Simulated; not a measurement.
# SiC/Be2C/Hf: a contact from a semiconductor to a metal, part 2 of 5

Wanted: barrier heights, local density of states and T(E) for SiC/Be2C/Hf. The semiconductor is SiC zinc blende(111), undoped, with its far face capped by hydrogen, and the metal is Hf hcp(0001), with Be2C fluorite(111) between them (whole trilayers). After relaxation the nearest pair at the metal is Hf–Be at 2.57 Å, at a slant. The common net has a side of 3.062 Å, which strains the semiconductor by -1.1 %, the layer between by +0.0 % and the metal by -4.3 %, against typed lattice constants near PBE's. The first steps treat the bulk crystals alone.

PBE DFT, plane waves, PAW files (the session's first sound run).

So far: Set-up; The strained electrode, 6 atoms, electrode SiC zinc blende(111).

### 3. Layer spacing of the electrode, 2 atoms, electrode Hf hcp(0001)

System of this step: Hf. The structure is hexagonal, space group P6_3/mmc (No. 194). The conventional cell has a = 3.062 Å, b = 3.062 Å, c = 5.202 Å, α = 90.00°, β = 90.00°, γ = 120.00°. Nearest to Hf lie 12 Hf at 3.06 to 3.15 Å.

The electrode is held to the junction's net and relaxed along the normal; its spacing is used for the ideal lead layers.

Input file input.yaml:

```yaml
crystal:
  lattice:
    - [3.062, 0.0, 0.0]
    - [-1.531, 2.6517697864, 0.0]
    - [0.0, 0.0, 5.202446875]
  atoms:
    - { symbol: Hf, position: [0.0, 0.0, 0.0] }
    - { symbol: Hf, position: [0.3333333333, 0.6666666667, 0.5] }
kpoints:
  mp_grid: { grid: [12, 12, 6] }
scf:
  occupations: { method: fermi_dirac, width: 0.1 }
  max_iter: 150
hamiltonian:
  xc: pbe
relax:
  f_tol: 0.01
  max_steps: 40
  cell: { fix: [a, b, angles] }
```

The run is started by

```console
> dft run input.yaml --threads 4 --pin off --max-ram 10240MiB --backend cpu --events-out ev --progress --plain --runs-dir out
```

Numbers of over 12 decimals in the logs are rounded to 6 here.

What it wrote:

```text
[...]
Crystal: 2 atoms, lattice volume = 42.242 Å³
Basis set: ecut = 420 eV, 821 PW (Γ), exchange–correlation on 48×48×72 points (8 copies of the dense FFT grid, shifted against one another)
Bands: 32, of which v1, the nominal top of the filled ones, is band 26 counted from 1 (25 counted from 0)
Symmetry: 24 space group operations
[...]
k-points: 76 of 864
[...]
SCF iter   1: F=—  HF=-31442.628196 eV  |F-HF|=—  |Δ(HF+E_count)|=         —  Δρ=3.04e-3  dr2=1.84e-3  ethr=1.77e-3  ⟨swp⟩=4.6  Hψ=8069  notcnv=0
[...]
SCF iter   6: F=-31442.628290 eV  HF=-31442.628290 eV  |F-HF|=9.82e-11  |Δ(HF+E_count)|=   3.02e-7  Δρ=1.12e-5  dr2=2.65e-8  ethr=1.92e-10  ⟨swp⟩=5.3  Hψ=9760  notcnv=0
SCF 1 converged in 6 iterations: F = -31442.628290 eV  dr2 = 2.65e-8
[...]
relax step   1: F+E_penalty+E_count = -31442.62829028 eV  Δ(F+E_penalty+E_count) = +0.000e0 eV  max|allowed force component| = 1.850e-17 eV/Å  Δτ_max = 0.0000 Å  P = +7.755 GPa  Ω = 42.242 Å³  fix = [a, b, alpha, beta, gamma]  reactions: a +10.818, b +10.818 GPa  (6 SCF iters, dr2 threshold 1.00e-7 eV, accepted)
Crystal: 2 atoms, lattice volume = 42.892 Å³
Basis set: ecut = 420 eV, 845 PW (Γ), exchange–correlation on 48×48×72 points (8 copies of the dense FFT grid, shifted against one another)
[...]
SCF iter   5: F=-31442.628640 eV  HF=-31442.628640 eV  |F-HF|=7.79e-9  |Δ(HF+E_count)|=   5.12e-7  Δρ=1.21e-5  dr2=3.85e-8  ethr=3.85e-10  ⟨swp⟩=3.2  Hψ=11093  notcnv=0
SCF 2 converged in 5 iterations: F = -31442.628640 eV  dr2 = 3.85e-8
relax step   2: F+E_penalty+E_count = -31442.62863967 eV  Δ(F+E_penalty+E_count) = -3.494e-4 eV  max|allowed force component| = 1.434e-16 eV/Å  Δτ_max = 0.0000 Å  P = +5.843 GPa  Ω = 42.892 Å³  energy of the carried Pulay correction = -1.964e-4 eV  fix = [a, b, alpha, beta, gamma]  reactions: a +9.419, b +9.419 GPa  (5 SCF iters, dr2 threshold 2.00e-7 eV, accepted)
Crystal: 2 atoms, lattice volume = 42.603 Å³
[...]
SCF iter   5: F=-31442.629951 eV  HF=-31442.629951 eV  |F-HF|=1.91e-9  |Δ(HF+E_count)|=   8.93e-8  Δρ=5.66e-6  dr2=8.12e-9  ethr=3.85e-10  ⟨swp⟩=4.6  Hψ=9215  notcnv=0
SCF 3 converged in 5 iterations: F = -31442.629951 eV  dr2 = 8.12e-9
relax step   3: F+E_penalty+E_count = -31442.62995132 eV  Δ(F+E_penalty+E_count) = -1.312e-3 eV  max|allowed force component| = 3.053e-16 eV/Å  Δτ_max = 0.0000 Å  P = +6.678 GPa  Ω = 42.603 Å³  energy of the carried Pulay correction = -1.093e-4 eV  fix = [a, b, alpha, beta, gamma]  reactions: a +10.037, b +10.037 GPa  (5 SCF iters, dr2 threshold 2.00e-7 eV, accepted)
[...]
SCF iter   5: F=-31442.630065 eV  HF=-31442.630065 eV  |F-HF|=7.28e-12  |Δ(HF+E_count)|=  2.91e-11  Δρ=1.02e-7  dr2=4.49e-12  ethr=1.00e-12  ⟨swp⟩=5.8  Hψ=13304  notcnv=0
SCF 4 converged in 5 iterations: F = -31442.630065 eV  dr2 = 4.49e-12
relax step   4: F+E_penalty+E_count = -31442.63006529 eV  Δ(F+E_penalty+E_count) = -1.140e-4 eV  max|allowed force component| = 3.007e-16 eV/Å  Δτ_max = 0.0000 Å  P = +6.678 GPa  Ω = 42.603 Å³  fix = [a, b, alpha, beta, gamma]  reactions: a +10.037, b +10.037 GPa  stress off target by 3.81e-2 GPa on what of the cell is left free  SCF on the basis re-selected at this cell (its energy is not comparable with the rows above)  (5 SCF iters)
basis re-selected at this cell: Δ(F+E_penalty+E_count) = -1.140e-4 eV, ΔP = +0.000 GPa vs the last step (what re-selecting the basis moved, of the pressure what is left beyond the Pulay correction that the steps carried, after the strain that the cell walked since its last selection, with what the two solves' SCF thresholds leave and, on support functions, any second-order correction that the steps lacked; it is no m [...]
SCF converged after 5 iterations
Free energy (F): -31442.630065 eV
[...]
Internal energy: -31442.567884 eV  (E = F + TS)
E sigma→0 (E₀):  -31442.598975 eV
Entropy (-TS):   -0.062181 eV (-31.091 meV/atom)
Fermi energy:    20.942465 eV
[...]
--- Stress (GPa, compression-positive) ---
       10.036770       0.000000       0.000000
        0.000000      10.036770      -0.000000
        0.000000      -0.000000      -0.038106
  P = ⅓ Tr σ = 6.6785 GPa (66.785 kbar)
--- Relaxed structure (3 steps of the walk, 3 accepted, 1 SCFs on fresh bases) ---
[...]
cell:  # Å, volume = 42.6029 Å³
    - [3.062000, 0, 0]
    - [-1.531000, 2.651770, 0]
    - [0, 0, 5.246840]
  atoms:
    - { symbol: Hf, position: [9.25185853962003e-18, -5.08852219630634e-17, 0] }
    - { symbol: Hf, position: [0.333333, 0.666667, 0.5] }
```

Elapsed: 4.8 s, on 4 threads of Arm Neoverse V2, shared host; peak memory 0.4 GiB.

The steps of the relaxation:

| step | energy less that of the first step (eV) | largest force component (eV/Å) | pressure (GPa) | volume (Å³) |
| --- | --- | --- | --- | --- |
| 1 | 0.0000 | 0.0000 | 7.76 | 42.24 |
| 2 | -0.0003 | 0.0000 | 5.84 | 42.89 |
| 3 | -0.0017 | 0.0000 | 6.68 | 42.60 |
| 4* | -0.0018 | 0.0000 | 6.68 | 42.60 |

Relaxation steps marked * repeat the geometry before them on a plane-wave basis chosen anew for their cell, so energy and pressure can jump there.

Forces are held to the 24 operations that the run works with; a distortion that breaks them can't arise in this run.

```csv
"conventional cell, symmetrised",before,after,change
a (Å),3.062,3.062,+0.0 %
b (Å),3.062,3.062,+0.0 %
c (Å),5.202,5.247,+0.9 %
volume (Å³/atom),21.12,21.30,+0.9 %
```

Final coordinates:

```xyz
2
Lattice="3.0620 0.0000 0.0000 -1.5310 2.6518 0.0000 0.0000 0.0000 5.2468" Properties=species:S:1:pos:R:3 pbc="T T T"
Hf    0.0000    0.0000    0.0000
Hf    0.0000    1.7678    2.6234
```

Numbers from this step:

* free energy: -31442.6301 eV
* Fermi energy: 20.94 eV
* pressure: 6.678 GPa

### 4. Relaxing the interfaces

System of this step: SiC/Be2C/Hf. The cell holds 21 atoms: 6 C, 3 Si, 6 Be, 5 Hf and 1 H. Cell: a = 3.062 Å, b = 3.062 Å, c = 41.679 Å, α = 90.0°, β = 90.0°, γ = 120.0°. Vacuum lies along c.

The bonds at the contact set its dipole, and with it the barrier heights, so the interface is relaxed first in a short slab. The dipole correction removes the field between the unlike outer faces.

Input file input.yaml:

```yaml
crystal:
  lattice:
    - [3.062, 0.0, 0.0]
    - [-1.531, 2.6517697864, 0.0]
    - [0.0, 0.0, 41.6789481549]
  atoms:
    - { symbol: C, position: [0.0, 0.0, 0.1919434236] }
    - { symbol: Si, position: [0.33333333, 0.66666667, 0.2072321451] }
    - { symbol: C, position: [0.33333333, 0.66666667, 0.2530983098] }
    - { symbol: Si, position: [0.66666667, 0.33333333, 0.2683870314] }
    - { symbol: C, position: [0.66666667, 0.33333333, 0.314253196] }
    - { symbol: Si, position: [0.0, 0.0, 0.3295419176] }
    - { symbol: Be, position: [0.33333333, 0.66666667, 0.3576158853] }
    - { symbol: C, position: [0.66666667, 0.33333333, 0.372610245] }
    - { symbol: Be, position: [0.0, 0.0, 0.3876046047] }
    - { symbol: Be, position: [0.66666667, 0.33333333, 0.417593324] }
    - { symbol: C, position: [0.0, 0.0, 0.4325876837] }
    - { symbol: Be, position: [0.33333333, 0.66666667, 0.4475820434] }
    - { symbol: Be, position: [0.0, 0.0, 0.4775707628] }
    - { symbol: C, position: [0.33333333, 0.66666667, 0.4925651225] }
    - { symbol: Be, position: [0.66666667, 0.33333333, 0.5075594822] }
    - { symbol: Hf, position: [0.0, 0.0, 0.5584127104] }
    - { symbol: Hf, position: [0.66666667, 0.33333333, 0.6208236769] }
    - { symbol: Hf, position: [0.0, 0.0, 0.6832346434] }
    - { symbol: Hf, position: [0.66666667, 0.33333333, 0.7456456099] }
    - { symbol: Hf, position: [0.0, 0.0, 0.8080565764] }
    - { symbol: H, position: [0.0, 0.0, 0.1655512028] }
kpoints:
  mp_grid: { grid: [8, 8, 1] }
scf:
  occupations: { method: fermi_dirac, width: 0.1 }
  max_iter: 150
hamiltonian:
  xc: pbe
efield:
  axis: 3
  dipole_correction: true
relax:
  f_tol: 0.04
  max_steps: 60
output:
  forces: true
```

What it wrote:

```text
[...]
Crystal: 21 atoms, lattice volume = 338.421 Å³
Basis set: ecut = 420 eV, 6571 PW (Γ), exchange–correlation on 48×48×576 points (8 copies of the dense FFT grid, shifted against one another)
Bands: 111, of which v1, the nominal top of the filled ones, is band 90 counted from 1 (89 counted from 0)
Symmetry: 6 space group operations
[...]
k-points: 10 of 64 (time reversal used)
[...]
SCF iter   1: F=—  HF=-82589.050580 eV  |F-HF|=—  |Δ(HF+E_count)|=         —  Δρ=1.31e-2  dr2=6.37e1  ethr=1.77e-3  p=-0.077 e·Å  D=-4.14e-2 V/Å  ΔV_dip=1.72 eV  dr2_dipole=3.14e1  V_vac-E_F(+/−)=4.51/2.78 eV  ⟨swp⟩=9.4  Hψ=5671  notcnv=0  defer=25
efield: sawtooth ramp at fractional position 0.9368 (placed from the atoms, in the widest stretch of the axis that holds none; the zero of the levels goes with the place), width 0.1000; the density the first Hamiltonian is built on has a dipole p = -0.077 e·Å; the dipole correction subtracts the counter field D = -4.14e-2 V/Å, which shifts the + side's vacuum level by +1.72 eV against the − side's; the planar-averaged density in the ramp window peaks in size at 2.1e-4 e/Å³
[...]
SCF iter   2: F=—  HF=-82588.790359 eV  |F-HF|=—  |Δ(HF+E_count)|=   2.60e-1  Δρ=1.14e-2  dr2=6.27e0  ethr=1.77e-3  p=0.050 e·Å  D=2.65e-2 V/Å  ΔV_dip=-1.11 eV  dr2_dipole=8.42e-1  V_vac-E_F(+/−)=4.43/5.54 eV  ⟨swp⟩=4.1  Hψ=1752  notcnv=1  defer=44
[...]
SCF iter  10: F=-82588.437329 eV  HF=-82588.437380 eV  |F-HF|=5.18e-5  |Δ(HF+E_count)|=   5.56e-5  Δρ=2.10e-5  dr2=2.46e-5  ethr=2.23e-8  p=-0.056 e·Å  D=-2.98e-2 V/Å  ΔV_dip=1.24 eV  dr2_dipole=2.82e-5  V_vac-E_F(+/−)=4.44/3.20 eV  ⟨swp⟩=4.0  Hψ=4987  notcnv=0
WARN: efield: at this solve's end the planar-averaged density reaches 1.11e-4 e/Å³ inside the ramp window [0.9128, 0.0608] (bound 1e-5 e/Å³); the window's nearer edge stands 4.37 Å from this solve's nearest atom along the axis. Its work functions, free energy, forces, stress, dipole, levels and responses can be off, and this figure does not tell by how much. The cell may have no vacuum along `efield.axis`. A short vacuum, a low `basis.ecutwfc` or `basis.ecutrho_ratio` and negative occupations (`scf.occupations.method`) can put density there. See the manual's quickstart, § The vacuum guard
SCF 1 converged in 10 iterations: F = -82588.437329 eV  dr2 = 2.46e-5
[...]
relax step   1: F+E_penalty+E_count = -82588.43732874 eV  Δ(F+E_penalty+E_count) = +0.000e0 eV  max|allowed force component| = 4.397e0 eV/Å  Δτ_max = 0.0000 Å  (10 SCF iters, dr2 threshold 4.00e-5 eV, accepted)
[...]
SCF iter   1: F=—  HF=-82590.712735 eV  |F-HF|=—  |Δ(HF+E_count)|=         —  Δρ=1.60e-2  dr2=5.67e0  ethr=3.10e-3  p=-0.056 e·Å  D=-2.98e-2 V/Å  ΔV_dip=1.24 eV  dr2_dipole=2.30e0  V_vac-E_F(+/−)=4.49/3.25 eV  ⟨swp⟩=5.5  Hψ=3623  notcnv=0  defer=19
efield: sawtooth ramp at fractional position 0.9368 (handed on by an earlier solve), width 0.1000; the density the first Hamiltonian is built on has a dipole p = -0.056 e·Å; the dipole correction subtracts the counter field D = -2.98e-2 V/Å, which shifts the + side's vacuum level by +1.24 eV against the − side's; the planar-averaged density in the ramp window peaks in size at 9.2e-5 e/Å³
[...]
SCF iter   2: F=—  HF=-82590.449984 eV  |F-HF|=—  |Δ(HF+E_count)|=   2.63e-1  Δρ=7.93e-3  dr2=5.07e-1  ethr=3.10e-3  p=-0.035 e·Å  D=-1.89e-2 V/Å  ΔV_dip=0.79 eV  dr2_dipole=4.21e-4  V_vac-E_F(+/−)=4.40/3.61 eV  ⟨swp⟩=2.4  Hψ=1892  notcnv=0  defer=48
[...]
SCF iter   7: F=-82590.343899 eV  HF=-82590.343924 eV  |F-HF|=2.57e-5  |Δ(HF+E_count)|=   1.52e-5  Δρ=6.16e-5  dr2=3.00e-5  ethr=5.59e-8  p=-0.058 e·Å  D=-3.11e-2 V/Å  ΔV_dip=1.30 eV  dr2_dipole=4.17e-6  V_vac-E_F(+/−)=4.46/3.16 eV  ⟨swp⟩=3.5  Hψ=4638  notcnv=0
[...]
SCF 2 converged in 7 iterations: F = -82590.343899 eV  dr2 = 3.00e-5
relax step   2: F+E_penalty+E_count = -82590.34389857 eV  Δ(F+E_penalty+E_count) = -1.907e0 eV  max|allowed force component| = 3.357e0 eV/Å  Δτ_max = 0.1975 Å  (7 SCF iters, dr2 threshold 1.00e-4 eV, accepted)
[...]
SCF iter   7: F=-82591.380377 eV  HF=-82591.380455 eV  |F-HF|=7.87e-5  |Δ(HF+E_count)|=   6.32e-6  Δρ=9.25e-5  dr2=6.76e-5  ethr=5.59e-8  p=-0.055 e·Å  D=-2.92e-2 V/Å  ΔV_dip=1.22 eV  dr2_dipole=1.80e-5  V_vac-E_F(+/−)=4.47/3.25 eV  ⟨swp⟩=4.0  Hψ=4562  notcnv=0
[...]
SCF 3 converged in 7 iterations: F = -82591.380377 eV  dr2 = 6.76e-5
relax step   3: F+E_penalty+E_count = -82591.38037663 eV  Δ(F+E_penalty+E_count) = -1.036e0 eV  max|allowed force component| = 1.559e0 eV/Å  Δτ_max = 0.1943 Å  (7 SCF iters, dr2 threshold 1.00e-4 eV, accepted)
[...]
relax step   4: F+E_penalty+E_count = -82591.77474287 eV  Δ(F+E_penalty+E_count) = -3.944e-1 eV  max|allowed force component| = 5.189e-1 eV/Å  Δτ_max = 0.2000 Å  (7 SCF iters, dr2 threshold 1.00e-4 eV, accepted)
[...]
relax step   5: F+E_penalty+E_count = -82591.90788533 eV  Δ(F+E_penalty+E_count) = -1.331e-1 eV  max|allowed force component| = 2.738e-1 eV/Å  Δτ_max = 0.2000 Å  (8 SCF iters, dr2 threshold 2.98e-5 eV, accepted)
[...]
relax step   6: F+E_penalty+E_count = -82591.91391195 eV  Δ(F+E_penalty+E_count) = -6.027e-3 eV  max|allowed force component| = 3.737e-1 eV/Å  Δτ_max = 0.1018 Å  (8 SCF iters, dr2 threshold 8.30e-6 eV, accepted)
[...]
relax step   7: F+E_penalty+E_count = -82591.92686803 eV  Δ(F+E_penalty+E_count) = -1.296e-2 eV  max|allowed force component| = 5.104e-2 eV/Å  Δτ_max = 0.0226 Å  (6 SCF iters, dr2 threshold 3.89e-5 eV, accepted)
[...]
relax step   8: F+E_penalty+E_count = -82591.92692258 eV  Δ(F+E_penalty+E_count) = -5.455e-5 eV  max|allowed force component| = 7.203e-2 eV/Å  Δτ_max = 0.0205 Å  (9 SCF iters, accepted)
SCF iter   1: F=—  HF=-82591.927731 eV  |F-HF|=—  |Δ(HF+E_count)|=         —  Δρ=3.84e-4  dr2=1.18e-2  ethr=2.79e-5  p=-0.064 e·Å  D=-3.41e-2 V/Å  ΔV_dip=1.42 eV  dr2_dipole=9.22e-3  V_vac-E_F(+/−)=4.47/3.05 eV  ⟨swp⟩=2.1  Hψ=2215  notcnv=0  defer=46
[...]
SCF iter   7: F=-82591.927660 eV  HF=-82591.927660 eV  |F-HF|=8.40e-8  |Δ(HF+E_count)|=   6.02e-9  Δρ=2.60e-6  dr2=8.09e-8  ethr=5.59e-11  p=-0.064 e·Å  D=-3.40e-2 V/Å  ΔV_dip=1.42 eV  dr2_dipole=2.12e-8  V_vac-E_F(+/−)=4.47/3.05 eV  ⟨swp⟩=4.0  Hψ=4951  notcnv=0
[...]
SCF 9 converged in 7 iterations: F = -82591.927660 eV  dr2 = 8.09e-8
relax step   9: F+E_penalty+E_count = -82591.92765962 eV  Δ(F+E_penalty+E_count) = -7.370e-4 eV  max|allowed force component| = 1.774e-2 eV/Å  Δτ_max = 0.0062 Å  (7 SCF iters, accepted)
SCF converged after 7 iterations
Free energy (F): -82591.927660 eV
[...]
Internal energy: -82591.671094 eV  (E = F + TS)
E sigma→0 (E₀):  -82591.799377 eV
Entropy (-TS):   -0.256565 eV (-12.217 meV/atom)
Fermi energy:    9.212694 eV
Dipole field:    D = -0.034199 V/Å  (p = -0.063960 e·Å, saw-weighted, corrected)
Work function:   Φ+ = 4.4685 eV (in doubt: plateau slope 1.5e-2 eV/Å)   Φ− = 3.0453 eV
Levels:          The Fermi level and band energies are counted from a zero that moves with the ramp; work functions are not
Vacuum region:   at the solve's end the planar-averaged density reaches 1.35e-4 e/Å³ inside the ramp window [0.9128, 0.0608] (bound 1e-5 e/Å³)
[...]
--- Forces (eV/Å), atoms counted from 1 ---
  atom   1  C      0.00000000     0.00000000    -0.00187268
  atom   2  Si    -0.00000000    -0.00000000    -0.00043772
  atom   3  C     -0.00000000     0.00000000     0.00159894
  atom   4  Si    -0.00000000    -0.00000000     0.00042023
  atom   5  C     -0.00000000     0.00000000    -0.00941545
  atom   6  Si     0.00000000    -0.00000000     0.01110086
  atom   7  Be     0.00000000     0.00000000     0.00101710
  atom   8  C      0.00000000    -0.00000000     0.00233356
  atom   9  Be     0.00000000    -0.00000000    -0.01773672
  atom  10  Be     0.00000000     0.00000000     0.00690842
  atom  11  C      0.00000000    -0.00000000    -0.00718475
  atom  12  Be     0.00000000    -0.00000000     0.00940436
  atom  13  Be     0.00000000     0.00000000    -0.00884666
  atom  14  C      0.00000000    -0.00000000     0.01121515
  atom  15  Be     0.00000000    -0.00000000    -0.00802253
  atom  16  Hf     0.00000000    -0.00000000     0.00878390
  atom  17  Hf     0.00000000     0.00000000    -0.00201892
  atom  18  Hf     0.00000000    -0.00000000    -0.00377139
  atom  19  Hf     0.00000000     0.00000000     0.00396492
  atom  20  Hf     0.00000000    -0.00000000    -0.00203925
  atom  21  H      0.00000000    -0.00000000     0.00458278
  max |Σ_I F_I| component: 1.58e-5 eV/Å
--- Relaxed structure (9 steps of the walk, 9 accepted, 0 SCFs on fresh bases) ---
  F+E_penalty+E_count = -82591.92765962 eV   max|allowed force component| = 1.774e-2 eV/Å
  atoms:
    - { symbol: C, position: [3.220256955518822e-17, -2.6433881514075736e-17, 0.176907] }
    - { symbol: Si, position: [0.333333, 0.666667, 0.191418] }
    - { symbol: C, position: [0.333333, 0.666667, 0.236865] }
    - { symbol: Si, position: [0.666667, 0.333333, 0.252183] }
    - { symbol: C, position: [0.666667, 0.333333, 0.297714] }
    - { symbol: Si, position: [3.139223884070492e-17, -2.6433881514075736e-17, 0.312897] }
    - { symbol: Be, position: [0.333333, 0.666667, 0.367500] }
    - { symbol: C, position: [0.666667, 0.333333, 0.384063] }
    - { symbol: Be, position: [4.348135272047146e-17, -2.643388151407578e-17, 0.394959] }
    - { symbol: Be, position: [0.666667, 0.333333, 0.427703] }
    - { symbol: C, position: [4.618852330636288e-17, -2.6433881514075714e-17, 0.445316] }
    - { symbol: Be, position: [0.333333, 0.666667, 0.456861] }
    - { symbol: Be, position: [4.5521680752181755e-17, -2.6433881514075717e-17, 0.488976] }
    - { symbol: C, position: [0.333333, 0.666667, 0.507825] }
    - { symbol: Be, position: [0.666667, 0.333333, 0.516062] }
    - { symbol: Hf, position: [4.1044583692103604e-17, -2.6433881514075733e-17, 0.560930] }
    - { symbol: Hf, position: [0.666667, 0.333333, 0.623581] }
    - { symbol: Hf, position: [4.146370280987956e-17, -2.6433881514075727e-17, 0.686584] }
    - { symbol: Hf, position: [0.666667, 0.333333, 0.750779] }
    - { symbol: Hf, position: [4.073197190895249e-17, -2.6433881514075736e-17, 0.809953] }
    - { symbol: H, position: [3.214153313726393e-17, -2.6433881514075736e-17, 0.150394] }
```

It took 99 s on 4 threads; peak memory 1.2 GiB; 6.4 min of CPU time.

Relaxation path:

```
step  energy less that of the first step (eV)  largest force component (eV/Å)
   1                                   0.0000                          4.3966
   2                                  -1.9066                          3.3569
   3                                  -2.9430                          1.5593
   4                                  -3.3374                          0.5189
   5                                  -3.4706                          0.2738
   6                                  -3.4766                          0.3737
   7                                  -3.4895                          0.0510
   8                                  -3.4896                          0.0720
   9                                  -3.4903                          0.0177
```

The run keeps the 6 symmetry operations that it works with, so distortions that break them were not tested.

The atoms that moved most (Å):

```
atom     dx     dy      dz  length
 Si6  0.000  0.000  -0.694   0.694
  C5  0.000  0.000  -0.689   0.689
  C3  0.000  0.000  -0.677   0.677
 Si4  0.000  0.000  -0.675   0.675
 Si2  0.000  0.000  -0.659   0.659
 C14  0.000  0.000   0.636   0.636
 H21  0.000  0.000  -0.632   0.632
  C1  0.000  0.000  -0.627   0.627
```

The relaxed structure:

```cif
data_structure
_symmetry_space_group_name_H-M 'P 1'
_symmetry_Int_Tables_number 1
_cell_length_a 3.0620
_cell_length_b 3.0620
_cell_length_c 41.6789
_cell_angle_alpha 90.000
_cell_angle_beta 90.000
_cell_angle_gamma 120.000
_cell_volume 338.42
loop_
_atom_site_label
_atom_site_type_symbol
_atom_site_fract_x
_atom_site_fract_y
_atom_site_fract_z
_atom_site_occupancy
C1 C 0.00000 0.00000 0.17691 1
Si2 Si 0.33333 0.66667 0.19142 1
C3 C 0.33333 0.66667 0.23687 1
Si4 Si 0.66667 0.33333 0.25218 1
C5 C 0.66667 0.33333 0.29771 1
Si6 Si 0.00000 0.00000 0.31290 1
Be7 Be 0.33333 0.66667 0.36750 1
C8 C 0.66667 0.33333 0.38406 1
Be9 Be 0.00000 0.00000 0.39496 1
Be10 Be 0.66667 0.33333 0.42770 1
C11 C 0.00000 0.00000 0.44532 1
Be12 Be 0.33333 0.66667 0.45686 1
Be13 Be 0.00000 0.00000 0.48898 1
C14 C 0.33333 0.66667 0.50782 1
Be15 Be 0.66667 0.33333 0.51606 1
Hf16 Hf 0.00000 0.00000 0.56093 1
Hf17 Hf 0.66667 0.33333 0.62358 1
Hf18 Hf 0.00000 0.00000 0.68658 1
Hf19 Hf 0.66667 0.33333 0.75078 1
Hf20 Hf 0.00000 0.00000 0.80995 1
H21 H 0.00000 0.00000 0.15039 1
```

Numbers from this step:

```yaml
free_energy: -82591.9277 eV
fermi_energy: 9.213 eV
```

The largest force component on a free atom ends at 0.018 eV/Å. At one or more of this run's solves the program warned of density in the dipole ramp over its bound, where dipole, forces and levels can be off.

[end of part 2 of 5]

[Logs are printed without paths, hosts, clocks, repeated set-up lines and the standing remarks that a program may print on its own settings, such as how far it seeks lower states.]

[Hosts, paths, dates, database ids (printed as entryN), source tags and the programs' standing remarks are cut or masked in the printed files.]
